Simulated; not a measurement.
# Thickness series of a TaN/AlN/TaC junction, part 3 of 6

Aim: the conductance of TaN/AlN/TaC junctions as the barrier thickens. The lower electrode is TaN rock salt(111), the upper one TaC rock salt(111); the barrier is AlN wurtzite(0001) (whole bilayers). In the first transport cell, after relaxation, the nearest pair of electrode and barrier is N–Al at 2.54 Å, at a slant, at the lower face and Ta–N at 2.11 Å, along the normal, at the upper one. All share a net of side 3.125 Å, which strains the lower electrode by +0.0 %, the upper one by -1.4 % and the barrier by -0.2 %, against typed lattice constants near PBE's. The first steps treat the bulk electrodes alone.

PBE DFT, plane waves, PAW files (the session's first sound run).

So far: Starting point; Layer spacing of the electrode, electrode TaN rock salt(111); Layer spacing of the electrode, electrode TaC rock salt(111); Relaxation.

### Step 4. Relaxation (continued)

Relaxation path (22 of 29):

```tsv
step	energy less that of the first step (eV)	largest force component (eV/Å)
1	0.0000	7.2621
2	-2.5324	5.1130
4	-4.5361	0.8130
5	-4.8181	0.3860
6	-4.9862	0.3498
8	-5.0745	0.2231
9	-5.0865	0.1095
10	-5.0883	0.1331
12	-5.2275	0.6424
13	-5.4319	0.7109
14	-5.4173	0.9015
16	-5.4972	0.1136
17	-5.5132	0.1115
18	-5.5451	0.1657
20	-5.6970	0.5593
21	-5.9132	0.9657
22	-6.3087	1.3073
24	-7.0357	1.1296
25	-7.0198	1.0466
26	-7.1169	0.1818
28	-7.1339	0.0353
29	-7.1339	0.0355
```

Relaxation steps 14, 25 were tried and not accepted.

Forces are held to the 6 operations that the run works with; a distortion that breaks them can't arise in this run.

The atoms that moved most (Å):

```tsv
atom	dx	dy	dz	length
N9	0.000	0.000	0.842	0.842
N7	0.000	0.000	0.839	0.839
N5	0.000	0.000	0.834	0.834
N11	0.000	0.000	0.816	0.816
N4	0.000	0.000	-0.461	0.461
Al6	0.000	0.000	-0.373	0.373
Al8	0.000	0.000	-0.365	0.365
Al10	0.000	0.000	-0.361	0.361
```

Numbers from this step:

```
free energy  : -44696.2007 eV
Fermi energy : 5.977 eV
```

The largest force component on a free atom ends at 0.036 eV/Å. At one or more of this run's solves the program warned of density in the dipole ramp over its bound, where dipole, forces and levels can be off.

### Step 5. Transmission over a wide range of energy

This step: PBE DFT, plane waves, PAW files; ballistic transmission by layer matching between semi-infinite leads.

System of this step: TaN/AlN/TaC. The cell holds 38 atoms: 12 N, 15 Ta, 4 Al and 7 C. Its edges and angles: a = 3.125 Å, b = 3.125 Å, c = 61.799 Å, α = 90.0°, β = 90.0°, γ = 120.0°. Regions: left electrode, 15 atoms (8 N and 7 Ta); barrier, 8 atoms (4 N and 4 Al); right electrode, 15 atoms (8 Ta and 7 C). Vacuum lies along c.

The relaxed core is set between ideal electrode layers (this cell holds 8 atomic planes between the electrodes; where that differs from the relaxed slab, whole periods were copied in or cut out without a new relaxation), which the solver continues as semi-infinite leads. A wide energy window on a coarse mesh (12×12) shows where the Fermi level lies against the barrier's bands; the projected density of states shows how far the metals' states reach in.

input.yaml

```yaml
crystal:
  lattice:
    - [3.125, 0.0, 0.0]
    - [-1.5625, 2.7063293868, 0.0]
    - [0.0, 0.0, 61.7992362437]
  atoms:
    - { symbol: "N", position: [0.66666667, 0.33333333, 0.1132700083] }
    - { symbol: Ta, position: [0.0, 0.0, 0.1338698671] }
    - { symbol: "N", position: [0.33333333, 0.66666667, 0.1544697259] }
    - { symbol: Ta, position: [0.66666667, 0.33333333, 0.1750695847] }
    - { symbol: "N", position: [0.0, 0.0, 0.1956694435] }
    - { symbol: Ta, position: [0.33333333, 0.66666667, 0.2162693023] }
    - { symbol: "N", position: [0.66666667, 0.33333333, 0.2368691611] }
    - { symbol: Ta, position: [0.0, 0.0, 0.2574690199] }
    - { symbol: "N", position: [0.33333333, 0.66666667, 0.2780688788] }
    - { symbol: Ta, position: [0.66666667, 0.33333333, 0.2986687376] }
    - { symbol: "N", position: [0.0, 0.0, 0.3192685964] }
    - { symbol: Ta, position: [0.33333333, 0.66666667, 0.3398684552] }
    - { symbol: "N", position: [0.66666667, 0.33333333, 0.360468314] }
    - { symbol: Ta, position: [0.0, 0.0, 0.3810681728] }
    - { symbol: "N", position: [0.33333333, 0.66666667, 0.4000310216] }
    - { symbol: "N", position: [0.66666667, 0.33333333, 0.438783812] }
    - { symbol: Al, position: [0.0, 0.0, 0.4288506375] }
    - { symbol: "N", position: [0.0, 0.0, 0.4795213758] }
    - { symbol: Al, position: [0.66666667, 0.33333333, 0.4696406913] }
    - { symbol: "N", position: [0.66666667, 0.33333333, 0.5202365986] }
    - { symbol: Al, position: [0.0, 0.0, 0.5103623524] }
    - { symbol: "N", position: [0.0, 0.0, 0.560476931] }
    - { symbol: Al, position: [0.66666667, 0.33333333, 0.5511074739] }
    - { symbol: Ta, position: [0.0, 0.0, 0.5946731326] }
    - { symbol: C, position: [0.33333333, 0.66666667, 0.612473756] }
    - { symbol: Ta, position: [0.66666667, 0.33333333, 0.6335703895] }
    - { symbol: C, position: [0.0, 0.0, 0.6546670231] }
    - { symbol: Ta, position: [0.33333333, 0.66666667, 0.6757636566] }
    - { symbol: C, position: [0.66666667, 0.33333333, 0.6968602901] }
    - { symbol: Ta, position: [0.0, 0.0, 0.7179569236] }
    - { symbol: C, position: [0.33333333, 0.66666667, 0.7390535571] }
    - { symbol: Ta, position: [0.66666667, 0.33333333, 0.7601501906] }
    - { symbol: C, position: [0.0, 0.0, 0.7812468242] }
    - { symbol: Ta, position: [0.33333333, 0.66666667, 0.8023434577] }
    - { symbol: C, position: [0.66666667, 0.33333333, 0.8234400912] }
    - { symbol: Ta, position: [0.0, 0.0, 0.8445367247] }
    - { symbol: C, position: [0.33333333, 0.66666667, 0.8656333582] }
    - { symbol: Ta, position: [0.66666667, 0.33333333, 0.8867299917] }
kpoints:
  mp_grid: { grid: [12, 12, 1] }
scf:
  occupations: { method: fermi_dirac, width: 0.1 }
  max_iter: 150
hamiltonian:
  xc: pbe
output:
  transmission:
    kmesh: [12, 12]
    e_range: [-4, 2]
    de: 0.1
    leads: [[6, 8], [30, 32]]
  dos: { projected: true, e_range: [-6, 5], de: 0.05 }
  write_potential: true
  write_density: true
  volumetric_format: npy
  elf: true
```

Command:

```console
dft run input.yaml --threads 4 --pin off --max-ram 12288MiB --backend cpu --events-out ev --progress --plain --runs-dir out
```

Numbers of over 12 decimals in the logs are rounded to 6 here.

What it wrote:

```text
[...]
Crystal: 38 atoms, lattice volume = 522.653 Å³
Basis set: ecut = 420 eV, 10143 PW (Γ)
Bands: 186, of which v1, the nominal top of the filled ones, is band 148 counted from 1 (147 counted from 0)
Symmetry: 6 space group operations
[...]
k-points: 19 of 144 (time reversal used)
[...]
SCF iter   1: F=—  HF=-157528.413403 eV  |F-HF|=—  |Δ(HF+E_count)|=         —  Δρ=1.50e-2  dr2=1.92e2  ethr=1.77e-3  ⟨swp⟩=7.9  Hψ=17136  notcnv=0  defer=11
[...]
SCF iter  11: F=-157527.548967 eV  HF=-157527.548967 eV  |F-HF|=2.81e-8  |Δ(HF+E_count)|=   1.75e-9  Δρ=1.05e-6  dr2=3.38e-8  ethr=3.39e-11  ⟨swp⟩=12.6  Hψ=10572  notcnv=0
SCF 1 converged in 11 iterations: F = -157527.548967 eV  dr2 = 3.38e-8
[...]
transmission: 106 of 1026 steps passed
transmission: 206 of 1026 steps passed
[...]
transmission: 1026 of 1026 steps passed
WARN: The output density's exchange-correlation potential varies sharply where the density is thin. Do not read a vacuum level from v_tot or v_xc, or from such a field of the output density. On a cell that repeats whose density bears no net charge and no dipole along the vacuum's axis use v_es (v_loc + v_h of the components); under efield.dipole_correction with no amplitude use v_es + v_field, which holds any externa [...]
SCF converged after 11 iterations
Free energy (F): -157527.548967 eV
[...]
Internal energy: -157527.146581 eV  (E = F + TS)
E sigma→0 (E₀):  -157527.347774 eV
Entropy (-TS):   -0.402387 eV (-10.589 meV/atom)
Fermi energy:    13.006586 eV
[...]
--- Band table (eV; the first three rows and the last of 19) ---
  k-point 0: bands = [... 144 lower, 11.9244, 12.2693, 12.3086, 12.3086, 12.4325, 12.4792, 12.4792, 12.8660, ... 34 higher]
  k-point 1: bands = [... 144 lower, 12.1114, 12.1465, 12.1785, 12.3829, 12.5404, 12.5750, 12.5978, 12.7052, ... 34 higher]
  k-point 2: bands = [... 144 lower, 12.1719, 12.4123, 12.4340, 12.6718, 12.6754, 12.7212, 12.8463, 13.0153, ... 34 higher]
  k-point 18: bands = [... 144 lower, 12.9542, 12.9653, 13.4639, 13.6197, 13.6511, 13.8033, 13.8681, 13.9442, ... 34 higher]
--- Transmission ---
  basis      : 73 plane waves across, 54 finite elements along
  points     : 19, standing for a mesh of 12 x 12
  energies   : 61 from -4.000000 to 2.000000 eV about the Fermi level, 0.100000 eV apart; the leads are filled to 0.000000 eV, and channels, transmission and decay are at 0.000000 eV
  crystal 0  : Ta1N1, at the sites [6, 8], period 2.5461 Å, over 17.82 Å; its Hamiltonian steps by up to 85.4 meV: too much for a lead, lay more layers or, if its atoms are ordered, name the step of that order
    offset         : up to 0.0000 Å between an atom of the period and one for which it stands
    channels       : 1.875000e0 a spin
    conductance    : none, the energies end too early or step too widely for 300 K: set another output.transmission.e_range or a lower de, or, where they end at an eighth of basis.ecutwfc, a higher one
    slowest decay  : 0.0233 /Å at (0.3333, 0.3333)
  crystal 1  : Ta1C1, at the sites [30, 32], period 2.6075 Å, over 18.25 Å; its Hamiltonian steps by up to 43.0 meV: too much for a lead, lay more layers or, if its atoms are ordered, name the step of that order
[...]
channels       : 1.250000e0 a spin
[...]
slowest decay  : 0.2941 /Å at (0.3333, 0.3333)
  junction   : crystal 0 to crystal 1, 15.79 to 44.25 Å
    transmission   : 9.992249e-5 a spin
[...]
```

Elapsed: 3.3 min, on 4 threads of Arm Neoverse V1, shared host; peak memory 3.3 GiB.

This run has no spin polarisation although its electron count is odd.

Numbers from this step:

* free energy: -157527.5490 eV
* Fermi energy: 13.01 eV
* level to which the leads are filled: 0 eV from the Fermi level
* transmission at the Fermi level (a spin, zone mean): 9.99e-5
* channels of the lower lead: 1.875
* channels of the upper lead: 1.25
* potential step in the lower lead: 85.4 meV
* potential step in the upper lead: 43 meV

One spin. Table of transmission, zone mean by energy, zero at the Fermi level:

energy (eV), log10 transmission, zone mean and a bar from the least value:
```
    -4.00       -2.0 ####################
    -3.90       -1.4 #########################
    -3.80       -2.1 ####################
    -3.60       -0.8 ##############################
    -3.40       -1.0 ############################
    -3.20       -1.4 #########################
    -3.10       -1.0 ############################
    -3.00       -1.1 ############################
    -2.80       -1.6 #######################
    -2.60       -2.2 ###################
    -2.30       -1.6 #######################
    -2.10       -3.1 ###########
    -1.90       -3.6 #######
    -1.70       -3.6 #######
    -1.50       -3.9 #####
    -1.30       -4.0 ####
    -1.10       -3.7 ######
    -0.90       -3.9 #####
    -0.70       -3.9 #####
    -0.50       -4.0 ####
    -0.30       -3.8 #####
    -0.10       -3.6 #######
     0.00       -4.0 ####
     0.10       -3.9 #####
     0.30       -4.1 ###
     0.60       -4.4 #
     0.80       -4.5 
     1.00       -4.4 #
     1.20       -4.3 ##
     1.40       -4.3 #
     1.60       -4.1 ###
     1.80       -3.5 ########
     2.00       -2.8 ##############
```

One spin. Table of open channels, zone mean by energy, zero at the Fermi level:

```tsv
energy (eV)	lower lead	upper lead
-4.00	0.333	1.5
-3.80	0.333	1.29
-3.60	0.396	1.21
-3.40	0.396	1.08
-3.20	0.562	0.917
-3.00	0.646	0.792
-2.80	0.729	0.667
-2.60	0.729	0.625
-2.30	0.938	0.417
-2.10	1.02	0.333
-1.90	1.21	0.375
-1.70	1.25	0.521
-1.50	1.33	0.576
-1.30	1.38	0.785
-1.10	1.46	0.896
-0.90	1.58	0.938
-0.70	1.67	1.05
-0.50	1.67	1.06
-0.30	1.88	1.17
-0.10	1.88	1.21
0.00	1.88	1.25
0.10	1.92	1.29
0.30	1.93	1.29
0.60	2.01	1.38
0.80	2.22	1.60
1.00	2.35	1.72
1.20	2.51	1.93
1.40	2.60	1.85
1.60	2.90	1.64
1.80	3.10	1.81
2.00	3.19	2.06
```

Transmission over k1 and k2. At 0.0000 eV from the Fermi level.

Values in units of 1e-4, 12 rows by 12 columns:
```
0.5 0.1 1.7 0.4 0.4 1.7 0.1 0.5 3.6 4.2 4.2 3.6
1.6 1.7 0.6 0.1 0.0 0.1 0.6 1.7 1.6 4.2 0.0 4.2
1.3 0.4 0.1 0.2 0.1 0.1 0.2 0.1 0.4 1.3 4.2 4.2
1.6 0.4 0.0 0.1 0.1 0.3 0.1 0.1 0.0 0.4 1.6 3.6
0.5 1.7 0.1 0.1 0.3 0.1 0.1 0.3 0.1 0.1 1.7 0.5
0.4 0.1 0.6 0.2 0.1 0.1 0.4 0.1 0.1 0.2 0.6 0.1
0.5 0.5 1.7 0.1 0.1 0.3 0.1 0.1 0.3 0.1 0.1 1.7
1.6 3.6 1.6 0.4 0.0 0.1 0.1 0.3 0.1 0.1 0.0 0.4
1.3 4.2 4.2 1.3 0.4 0.1 0.2 0.1 0.1 0.2 0.1 0.4
1.6 4.2 0.0 4.2 1.6 1.7 0.6 0.1 0.0 0.1 0.6 1.7
0.5 3.6 4.2 4.2 3.6 0.5 0.1 1.7 0.4 0.4 1.7 0.1
0.4 0.5 1.6 1.3 1.6 0.5 0.4 0.5 1.6 1.3 1.6 0.5
```
Columns: k1 (b1) from -0.5 to 0.417; rows upwards: k2 (b2) from -0.5 to 0.417.

Open channels of the lower lead over k1 and k2. At 0.0000 eV from the Fermi level.

Values, 12 rows by 12 columns:
```
1.00 1.00 2.00 2.00 2.00 2.00 1.00 1.00 1.00 2.00 2.00 1.00
1.00 2.00 1.00 2.00 1.00 2.00 1.00 2.00 1.00 2.00 0.00 2.00
2.00 2.00 2.00 3.00 3.00 3.00 3.00 2.00 2.00 2.00 2.00 2.00
1.00 2.00 1.00 3.00 3.00 3.00 3.00 3.00 1.00 2.00 1.00 1.00
1.00 2.00 2.00 3.00 3.00 3.00 3.00 3.00 3.00 2.00 2.00 1.00
1.00 1.00 1.00 3.00 3.00 3.00 3.00 3.00 3.00 3.00 1.00 1.00
1.00 1.00 2.00 2.00 3.00 3.00 3.00 3.00 3.00 3.00 2.00 2.00
1.00 1.00 1.00 2.00 1.00 3.00 3.00 3.00 3.00 3.00 1.00 2.00
2.00 2.00 2.00 2.00 2.00 2.00 3.00 3.00 3.00 3.00 2.00 2.00
1.00 2.00 0.00 2.00 1.00 2.00 1.00 2.00 1.00 2.00 1.00 2.00
1.00 1.00 2.00 2.00 1.00 1.00 1.00 2.00 2.00 2.00 2.00 1.00
1.00 1.00 1.00 2.00 1.00 1.00 1.00 1.00 1.00 2.00 1.00 1.00
```
Columns: k1 (b1) from -0.5 to 0.417; rows upwards: k2 (b2) from -0.5 to 0.417.

Open channels of the upper lead over k1 and k2. At 0.0000 eV from the Fermi level.

Ten even steps from '0' (0.00) to '9' (3.00):
```
333663333333
333333333303
663333336633
363366633633
333366663333
333366966333
333336666333
333633666336
633663333336
330333333333
333333336633
333633333633
```
Columns: k1 (b1) from -0.5 to 0.417; rows upwards: k2 (b2) from -0.5 to 0.417.

Projected DOS an atom over height of the atomic layer and energy from the Fermi level. Layers: N Ta N Ta N Ta N Ta N Ta N Ta N Ta N Al N Al N Al N Al N Ta C Ta C Ta C Ta C Ta C Ta C Ta C Ta; projections on atoms miss part of the total, and the computed bands can run out at the top of the range; a column is the mean of 3 neighbouring layers, the last of those left over.

Values in states/eV, 22 rows by 13 columns, each cell a mean:
```
0.61 1.05 0.63 0.98 0.60 0.03 0.01 0.30 0.60 0.83 0.53 0.98 0.70
0.70 1.38 0.77 1.29 0.69 0.02 0.01 0.27 0.46 0.78 0.56 0.81 1.15
0.50 1.04 0.78 1.13 0.52 0.02 0.00 0.21 0.29 0.60 0.41 0.60 0.85
0.43 0.74 0.46 0.85 0.48 0.02 0.00 0.21 0.25 0.65 0.36 0.57 0.61
0.33 0.63 0.48 0.73 0.40 0.02 0.00 0.17 0.17 0.55 0.37 0.44 0.45
0.28 0.51 0.36 0.48 0.36 0.02 0.00 0.19 0.17 0.42 0.27 0.37 0.39
0.25 0.50 0.30 0.46 0.30 0.01 0.01 0.38 0.20 0.40 0.31 0.35 0.52
0.28 0.55 0.31 0.50 0.34 0.02 0.01 0.43 0.22 0.29 0.21 0.26 0.91
0.19 0.42 0.28 0.40 0.21 0.01 0.01 0.37 0.28 0.29 0.26 0.28 0.90
0.26 0.41 0.26 0.41 0.22 0.02 0.01 0.20 0.22 0.22 0.22 0.28 0.73
0.46 0.31 0.24 0.37 0.16 0.02 0.01 0.22 0.21 0.18 0.14 0.22 0.43
1.16 0.30 0.22 0.33 0.14 0.07 0.08 0.16 0.25 0.25 0.30 0.31 0.41
0.85 0.27 0.19 0.25 0.16 0.43 0.66 0.11 0.11 0.13 0.15 0.13 0.11
0.58 0.21 0.15 0.16 0.21 0.76 1.34 0.34 0.14 0.12 0.11 0.12 0.11
0.41 0.16 0.13 0.16 0.37 0.67 1.29 0.66 0.23 0.22 0.21 0.20 0.22
0.30 0.08 0.09 0.16 0.73 0.57 0.75 0.70 0.35 0.31 0.35 0.32 0.43
0.74 0.13 0.06 0.10 0.85 0.55 0.70 0.62 0.44 0.41 0.42 0.49 0.78
0.14 0.11 0.09 0.09 0.55 0.37 0.52 0.60 0.79 0.69 0.61 0.66 0.94
0.04 0.08 0.14 0.11 0.38 0.29 0.49 0.63 1.53 1.30 1.20 1.34 1.03
0.09 0.19 0.31 0.18 0.29 0.25 0.40 0.60 1.29 1.61 1.77 1.40 0.56
0.25 0.38 0.45 0.35 0.37 0.26 0.40 0.41 0.59 0.63 0.66 0.67 0.64
0.47 0.54 0.59 0.55 0.63 0.31 0.42 0.33 0.38 0.31 0.31 0.32 0.33
```
Columns: height of the atomic layer (Å) from 8.27 to 54.1 (not evenly spaced); rows upwards: energy from the Fermi level (eV) from -6 to 2.75.

Valence density in the ca plane at fractional y = 0.000, with atoms of Ta and N and Al and C within 0.2 Å of it. It is the smooth field of the valence electrons, not physical close to the nuclei.

Ten even steps from '0' (0.1 e/Å³) to '9' (4.3 e/Å³), each cell a mean:
```
00013763100000000157621499930000013331000000
00001221000000000022210145410000011211000000
00000000000000000000000001100001100000010000
00000000000010000000000000011111100000111111
00000000000000000000000000001111100000111110
00001110000000000011100012110000001110000000
00002542000000000135410379720000012321000000
00014874100000000168731598940000013332000000
```
Columns run along c (16.0 Å, from fractional 0.45 to 0.71 of the cell), rows up along a (3.1 Å). Atoms in or near the plane, at fractional coordinates: N at (0.48, 0.00), Al at (0.51, 0.00), N at (0.56, 0.00), Ta at (0.59, 0.00), C at (0.65, 0.00).

Electrostatic potential energy in the ca plane at fractional y = 0.000, with atoms of Ta and N and Al and C within 0.2 Å of it. With pseudopotentials it is smooth inside the atoms' cores, unlike the true potential.

Values in eV, 5 rows by 16 columns, each cell a mean:
```
 11   0 -18  10  10 -24 -28   9  -1   0  13  -1 -12   1   0  13
  3   4   8   0   9   3   2  13   9   9  13   8  13   9   9  13
 -2   0   7  -6   7  10  10  14  14  13  13   4  13  14  13  13
  6   6   5   4  10  -5  -6  12   5   5  14   9   9   6   5  13
 12  -4 -29  11  10 -30 -34   8   0   1  13  -7 -22   1   1  12
```
Columns run along c (16.0 Å, from fractional 0.28 to 0.54 of the cell; values clipped at the 3rd and 97th percentile), rows up along a (3.1 Å). Atoms in or near the plane, at fractional coordinates: N at (0.32, 0.00), Ta at (0.38, 0.00), Al at (0.43, 0.00), N at (0.48, 0.00), Al at (0.51, 0.00).

ELF in the ca plane at fractional y = 0.000, with atoms of Ta and N and Al and C within 0.2 Å of it. It is the smooth field of the valence electrons, not physical close to the nuclei.

Ten even steps from '0' (0.00) to '9' (0.78), each cell a mean:
```
00000000000000000011386684122259958952222486
00000000000000000233258852332225999522233248
00000000000000002578632224642222354222246422
00000000000000013789863247852343222243147742
00000000000000013689752236752332232233147632
00000000000000001356334422442223686322234325
00000000000000000122278873222237999842222378
00000000000000000001493285122359717963222583
```
Columns run along c (16.0 Å, from fractional 0.00 to 0.26 of the cell), rows up along a (3.1 Å). Atoms in or near the plane, at fractional coordinates: Ta at (0.13, 0.00), N at (0.20, 0.00), Ta at (0.26, 0.00).

At the Fermi level the transmission is 1.0e-4, as a zone mean for one spin on this coarse mesh. At the Fermi level the layers of this cell's barrier hold from 0.0029 to 0.11 states an eV and atom. In the worse lead the potential repeats within 85 meV, which the program flags as too much for a lead, so G carries that doubt.

(Continued in part 4 of 6.)

[Logs are printed without paths, hosts, clocks, repeated set-up lines and the standing remarks that a program may print on its own settings, such as how far it seeks lower states.]

[Hosts, paths, dates, database ids (printed as entryN), source tags and the programs' standing remarks are cut or masked in the printed files.]
